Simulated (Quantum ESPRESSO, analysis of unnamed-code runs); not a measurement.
# Vibrations at Be_B in BN (F-43m) from displaced atoms (Quantum ESPRESSO)

Aim: the highest vibrational modes at Be_B in BN (F-43m), charge −1, from forces under small displacements. Model: a cell of 64 host atoms with 1 B taken out and 1 Be put in.

Calculated with Quantum ESPRESSO 7.5; Quantum ESPRESSO plane-wave DFT, PBE, PseudoDojo 0.4.1 SR PBE standard potentials; relaxation and finite-displacement force constants of a defect supercell.

### 1. The structure

The cell holds 64 atoms: 31 B, 32 N and 1 Be. Cell: a = 7.247 Å, b = 7.247 Å, c = 7.247 Å, α = 90.0°, β = 90.0°, γ = 90.0°. It derives from BN. Nearest the centre at fractional (0.500, 0.500, 0.500): Be57 at 0.01 Å, N53 at 1.55 Å, N31 at 1.58 Å, N46 at 1.58 Å, N8 at 1.58 Å, B59 at 2.54 Å, B50 at 2.55 Å, B42 at 2.55 Å. The cell carries charge −1.

The host's cell was relaxed beforehand at this level; the supercell's shortest repeat is 7.2 Å, and it is sampled at the zone centre.

### 2. Relaxation

Harmonic modes want a structure without forces; the start is slightly displaced and has no symmetry.

File pw.in:

```
&CONTROL
  calculation = 'relax'
  prefix = 'pwscf'
  outdir = './tmp'
  pseudo_dir = './pseudo'
  tprnfor = .true.
  disk_io = 'low'
  nstep = 90
  forc_conv_thr = 0.00047
  etot_conv_thr = 0.0001
/
&SYSTEM
  ibrav = 0
  nat = 64
  ntyp = 3
  ecutwfc = 88
  nbnd = 137
  occupations = 'smearing'
  smearing = 'fd'
  degauss = 0.00073499
  tot_charge = -1
  nosym = .true.
/
&ELECTRONS
  conv_thr = 6d-08
  electron_maxstep = 100
  mixing_beta = 0.5
/
&IONS
  ion_dynamics = 'bfgs'
/
ATOMIC_SPECIES
B     10.8100 B.upf
N     14.0070 N.upf
Be     9.0122 Be.upf
CELL_PARAMETERS angstrom
   7.2467188613    0.0000000000    0.0000000000
   0.0000000000    0.0000000000   -7.2467188613
   0.0000000000    7.2467188613    0.0000000000
ATOMIC_POSITIONS crystal
B      0.0000025463    0.0005674386    0.0006183741
B     -0.0018434381    0.2520526115    0.2490588759
B      0.2501244914    0.0010188194    0.2527741146
B      0.2487156776    0.2492612788    0.0010139252
N      0.1252181972    0.1250605484    0.3730740221
N      0.1264392097    0.3759472199    0.1222176072
N      0.3710646547    0.1288122116    0.1223307829
N      0.3745133843    0.3744385093    0.3723765096
B      0.0003244594    0.0052094467    0.4996130712
B     -0.0011150417    0.2497654615    0.7498996078
B      0.2468327685    0.0020254389    0.7490110974
B      0.2483257859    0.2516715179    0.5021959565
N      0.1249326832    0.1262079959    0.8768306006
N      0.1247687879    0.3748679780    0.6252286500
N      0.3724642541    0.1221873683    0.6251576028
N      0.3717975617    0.3747529488    0.8767788382
B     -0.0013277810    0.4984221969    0.0041406668
B     -0.0024824109    0.7488063089    0.2501542413
B      0.2496092394    0.5001376844    0.2514135575
B      0.2513811373    0.7513985548    0.0029776012
N      0.1254204771    0.6247365668    0.3740409986
N      0.1225426233    0.8754061065    0.1238009023
N      0.3768603534    0.6277395732    0.1273704977
N      0.3733551679    0.8791241143    0.3763390269
B     -0.0009587164    0.4973981018    0.4997986256
B      0.0014269987    0.7507629161    0.7493227002
B      0.2494821200    0.5008859698    0.7531535570
B      0.2493714113    0.7502499830    0.5007298249
N      0.1245916409    0.6250238483    0.8726939899
N      0.1240818302    0.8736481706    0.6274137706
N      0.3749500251    0.6257034968    0.6263834834
N      0.3771777988    0.8737924555    0.8749888234
B      0.4973279771    0.0034944176    0.0007175938
B      0.4957870679    0.2518627622    0.2493697626
B      0.7503395733    0.0017215857    0.2546464269
B      0.7487084977    0.2489795107    0.0004251661
N      0.6246348567    0.1235459703    0.3745737443
N      0.6260761580    0.3751638976    0.1228603920
N      0.8750730403    0.1244621584    0.1228173199
N      0.8732241139    0.3746010348    0.3770120831
B      0.5001848557    0.0002455107    0.4987766291
B      0.4958648604    0.2492489571    0.7476580971
B      0.7455940742    0.0036142491    0.7517523969
B      0.7515663748    0.2483875646    0.4982499038
N      0.6252710562    0.1224143841    0.8718189018
N      0.6279841929    0.3755669799    0.6248637903
N      0.8746690910    0.1227260327    0.6229815300
N      0.8738762667    0.3766420460    0.8748940408
B      0.4987040899    0.4973979893   -0.0026447662
B      0.4996810538    0.7499724194    0.2519993634
B      0.7485626525    0.5011596235    0.2493237934
B      0.7500164746    0.7506208086   -0.0007767657
N      0.6221464851    0.6215762625    0.3733299078
N      0.6236106128    0.8743017675    0.1228181289
N      0.8779129160    0.6254316199    0.1219903118
N      0.8736917130    0.8734787735    0.3713548617
Be     0.4999514734    0.5015572112    0.5001478776
B      0.5009413588    0.7502957957    0.7488837072
B      0.7477060084    0.4972355795    0.7474827861
B      0.7489503428    0.7500699429    0.5006037498
N      0.6240868725    0.6236957906    0.8739485704
N      0.6243751636    0.8749540035    0.6246865264
N      0.8774352573    0.6242080548    0.6264085912
N      0.8738334623    0.8730345658    0.8721394598
K_POINTS gamma
```

Launch:

```
> OMP_NUM_THREADS=1 mpirun -n 4 pw.x -in pw.in > pw.out
```

Log:

```text
[shortened: banners, details of potentials and solvers, and blank lines are left out]
     gamma-point specific algorithms are used
     bravais-lattice index     =            0
     lattice parameter (alat)  =      13.6943  a.u.
     unit-cell volume          =    2568.1527 (a.u.)^3
     number of atoms/cell      =           64
     number of atomic types    =            3
     number of electrons       =       258.00
     number of Kohn-Sham states=          137
     kinetic-energy cutoff     =      88.0000  Ry
     charge density cutoff     =     352.0000  Ry
     scf convergence threshold =      6.0E-08
     mixing beta               =       0.5000
     number of iterations used =            8  plain     mixing
     energy convergence thresh.=      1.0E-04
     force convergence thresh. =      4.7E-04
     Exchange-correlation= PBE
                           (   1   4   3   4   0   0   0)
     nstep                     =           90
     crystal axes: (cart. coord. in units of alat)
               a(1) = (   1.000000   0.000000   0.000000 )
               a(2) = (   0.000000   0.000000  -1.000000 )
               a(3) = (   0.000000   1.000000   0.000000 )
     PseudoPot. # 1 for B  read from file:
     B.upf
     Pseudo is Norm-conserving + core correction, Zval =  3.0
     PseudoPot. # 2 for N  read from file:
     N.upf
     Pseudo is Norm-conserving + core correction, Zval =  5.0
     PseudoPot. # 3 for Be read from file:
     Be.upf
     Pseudo is Norm-conserving, Zval =  4.0
     atomic species   valence    mass     pseudopotential
     B                 3.00    10.81000     B ( 1.00)
     N                 5.00    14.00700     N ( 1.00)
     Be                4.00     9.01220     Be( 1.00)
     No symmetry found
     site n.     atom                  positions (alat units)
         1        B      tau(   1) = (   0.0000025   0.0006184  -0.0005674  )
         2        B      tau(   2) = (  -0.0018434   0.2490589  -0.2520526  )
         3        B      tau(   3) = (   0.2501245   0.2527741  -0.0010188  )
         4        B      tau(   4) = (   0.2487157   0.0010139  -0.2492613  )
[...]
number of k points=     1  Fermi-Dirac smearing, width (Ry)=  0.0007
                       cart. coord. in units 2pi/alat
        k(    1) = (   0.0000000   0.0000000   0.0000000), wk =   2.0000000
     Dense  grid:   143121 G-vectors     FFT dimensions: (  81,  81,  81)
     starting charge     256.9919, renormalised to     258.0000
     Self-consistent Calculation
     iteration #  1     ecut=    88.00 Ry     beta= 0.50
     total energy              =    -877.06783890 Ry
     estimated scf accuracy    <       7.15671693 Ry
     iteration #  2     ecut=    88.00 Ry     beta= 0.50
     total energy              =    -878.51561762 Ry
     estimated scf accuracy    <       0.55145266 Ry
     iteration #  3     ecut=    88.00 Ry     beta= 0.50
     total energy              =    -878.53586864 Ry
     estimated scf accuracy    <       0.15526268 Ry
[...]
estimated scf accuracy    <       0.00000877 Ry
     iteration # 11     ecut=    88.00 Ry     beta= 0.50
     total energy              =    -878.55649765 Ry
     estimated scf accuracy    <       0.00000048 Ry
     iteration # 12     ecut=    88.00 Ry     beta= 0.50
     total energy              =    -878.55649803 Ry
     estimated scf accuracy    <       0.00000035 Ry
     iteration # 13     ecut=    88.00 Ry     beta= 0.50
     End of self-consistent calculation
          k = 0.0000 0.0000 0.0000 ( 17913 PWs)   bands (ev):
   -84.2923  -9.1266  -7.2903  -7.2650  -7.1994  -7.1793  -7.1564  -6.9132
    -5.6489  -5.6217  -5.6046  -5.5667  -5.5503  -5.5363  -5.5162  -5.4926
    -5.4394  -5.3706  -5.2979  -5.1441  -4.8606  -4.7911  -4.7609  -4.2642
    -3.7135  -3.5944  -3.5224  -3.3328  -3.3070  -3.2877  -2.9339  -2.8837
[...]
17.9091
     the Fermi energy is    11.6090 ev
!    total energy              =    -878.55649801 Ry
     estimated scf accuracy    <       0.00000005 Ry
     smearing contrib. (-TS)   =      -0.00000000 Ry
     internal energy E=F+TS    =    -878.55649801 Ry
     The total energy is F=E-TS. E is the sum of the following terms:
     one-electron contribution =     130.26481740 Ry
     hartree contribution      =     120.69123631 Ry
     xc contribution           =    -283.30718198 Ry
     ewald contribution        =    -846.20536974 Ry
     convergence has been achieved in  13 iterations
     Forces acting on atoms (cartesian axes, Ry/au):
     atom    1 type  1   force =    -0.00923387   -0.01410491    0.01474245
     atom    2 type  1   force =     0.01834840   -0.00186701    0.00778868
     atom    3 type  1   force =    -0.01261771   -0.02821381   -0.00192852
     atom    4 type  1   force =    -0.00456463   -0.01227012   -0.02220536
[...]
Total force =     0.409577     Total SCF correction =     0.000115
     BFGS Geometry Optimization
     Energy error            =      1.7E-01 Ry
     Gradient error          =      1.2E-01 Ry/Bohr
     number of scf cycles    =   1
     number of bfgs steps    =   0
     energy             new  =    -878.5564980142 Ry
     new trust radius        =       0.1760442225 bohr
[...]
the Fermi energy is    11.6418 ev
!    total energy              =    -878.64729263 Ry
[...]
convergence has been achieved in   6 iterations
     Forces acting on atoms (cartesian axes, Ry/au):
[...]
Total force =     0.020293     Total SCF correction =     0.000116
[...]
number of scf cycles    =   4
     number of bfgs steps    =   3
     energy             old  =    -878.6458458937 Ry
     energy             new  =    -878.6472926306 Ry
     CASE: energy            _new < energy            _old
     new trust radius        =       0.0105364597 bohr
[...]
ATOMIC_POSITIONS (crystal)
[...]
Self-consistent Calculation
[...]
k = 0.0000 0.0000 0.0000 ( 17913 PWs)   bands (ev):
[...]
the Fermi energy is    11.6635 ev
!    total energy              =    -878.64771976 Ry
[...]
convergence has been achieved in   6 iterations
     Forces acting on atoms (cartesian axes, Ry/au):
[...]
Total force =     0.008474     Total SCF correction =     0.000109
[...]
number of scf cycles    =   5
     number of bfgs steps    =   4
     energy             old  =    -878.6472926306 Ry
     energy             new  =    -878.6477197608 Ry
     CASE: energy            _new < energy            _old
     new trust radius        =       0.0028480946 bohr
[...]
ATOMIC_POSITIONS (crystal)
[...]
Self-consistent Calculation
[...]
k = 0.0000 0.0000 0.0000 ( 17913 PWs)   bands (ev):
[...]
the Fermi energy is    11.6647 ev
!    total energy              =    -878.64778686 Ry
[...]
convergence has been achieved in   6 iterations
     Forces acting on atoms (cartesian axes, Ry/au):
[...]
Total force =     0.005294     Total SCF correction =     0.000055
[...]
number of scf cycles    =   6
     number of bfgs steps    =   5
     energy             old  =    -878.6477197608 Ry
     energy             new  =    -878.6477868602 Ry
     CASE: energy            _new < energy            _old
     new trust radius        =       0.0033292936 bohr
[...]
ATOMIC_POSITIONS (crystal)
[...]
Self-consistent Calculation
[...]
k = 0.0000 0.0000 0.0000 ( 17913 PWs)   bands (ev):
[...]
the Fermi energy is    11.6619 ev
!    total energy              =    -878.64782538 Ry
[...]
convergence has been achieved in   6 iterations
     Forces acting on atoms (cartesian axes, Ry/au):
[...]
Total force =     0.003224     Total SCF correction =     0.000015
[...]
number of scf cycles    =   7
     number of bfgs steps    =   6
     energy             old  =    -878.6477868602 Ry
     energy             new  =    -878.6478253777 Ry
     CASE: energy            _new < energy            _old
     new trust radius        =       0.0017247063 bohr
[...]
ATOMIC_POSITIONS (crystal)
[...]
Self-consistent Calculation
     iteration #  1     ecut=    88.00 Ry     beta= 0.50
     total energy              =    -878.64783590 Ry
     estimated scf accuracy    <       0.00000414 Ry
     iteration #  2     ecut=    88.00 Ry     beta= 0.50
     total energy              =    -878.64783634 Ry
     estimated scf accuracy    <       0.00000042 Ry
     iteration #  3     ecut=    88.00 Ry     beta= 0.50
     total energy              =    -878.64783642 Ry
     estimated scf accuracy    <       0.00000005 Ry
     iteration #  4     ecut=    88.00 Ry     beta= 0.50
     total energy              =    -878.64783643 Ry
     estimated scf accuracy    <          7.8E-09 Ry
     iteration #  5     ecut=    88.00 Ry     beta= 0.50
     total energy              =    -878.64783643 Ry
     estimated scf accuracy    <          7.1E-10 Ry
     iteration #  6     ecut=    88.00 Ry     beta= 0.50
     End of self-consistent calculation
          k = 0.0000 0.0000 0.0000 ( 17913 PWs)   bands (ev):
   -85.3481  -9.1083  -7.2202  -7.2197  -7.1742  -7.1739  -7.1736  -6.9214
    -5.5413  -5.5408  -5.5028  -5.5024  -5.5021  -5.4986  -5.4984  -5.4981
    -5.4271  -5.4267  -5.4264  -5.1671  -4.8364  -4.8363  -4.8360  -4.4518
    -3.5731  -3.5729  -3.5727  -3.2675  -3.2672  -3.2669  -3.0653  -3.0651
[...]
18.0322
     the Fermi energy is    11.6584 ev
!    total energy              =    -878.64783643 Ry
     estimated scf accuracy    <          4.7E-11 Ry
     smearing contrib. (-TS)   =       0.00000000 Ry
     internal energy E=F+TS    =    -878.64783643 Ry
     The total energy is F=E-TS. E is the sum of the following terms:
     one-electron contribution =     131.20075388 Ry
     hartree contribution      =     120.14590949 Ry
     xc contribution           =    -283.36113573 Ry
     ewald contribution        =    -846.63336406 Ry
     convergence has been achieved in   6 iterations
     Forces acting on atoms (cartesian axes, Ry/au):
     atom    1 type  1   force =    -0.00007498    0.00011928   -0.00003523
     atom    2 type  1   force =     0.00020935    0.00019444   -0.00003071
     atom    3 type  1   force =     0.00007668   -0.00006009   -0.00009767
     atom    4 type  1   force =     0.00009472    0.00007427    0.00011871
[...]
Total force =     0.001717     Total SCF correction =     0.000006
     Energy error            =      1.1E-05 Ry
     Gradient error          =      3.5E-04 Ry/Bohr
     bfgs converged in   8 scf cycles and   7 bfgs steps
     (criteria: energy <  1.0E-04 Ry, force <  4.7E-04 Ry/Bohr)
     End of BFGS Geometry Optimization
     Final energy             =    -878.6478364291 Ry
Begin final coordinates
ATOMIC_POSITIONS (crystal)
B               -0.0006906422        0.0001363188       -0.0002041400
B               -0.0011296678        0.2502786256        0.2499321011
B                0.2494440820       -0.0002600158        0.2499769459
B                0.2494314156        0.2503095107       -0.0005919987
[...]
End final coordinates
   JOB DONE.
```

Elapsed: 1.7 min, on 4 MPI ranks of Arm Neoverse V2, shared host; peak memory 0.64 GiB.

(Continued in part 2 of 2.)

[Logs are printed without paths, hosts, clocks, repeated set-up lines and the standing remarks that a program may print on its own settings, such as how far it seeks lower states.]

[Hosts, paths, dates, database ids (printed as entryN), source tags and the programs' standing remarks are cut or masked in the printed files.]
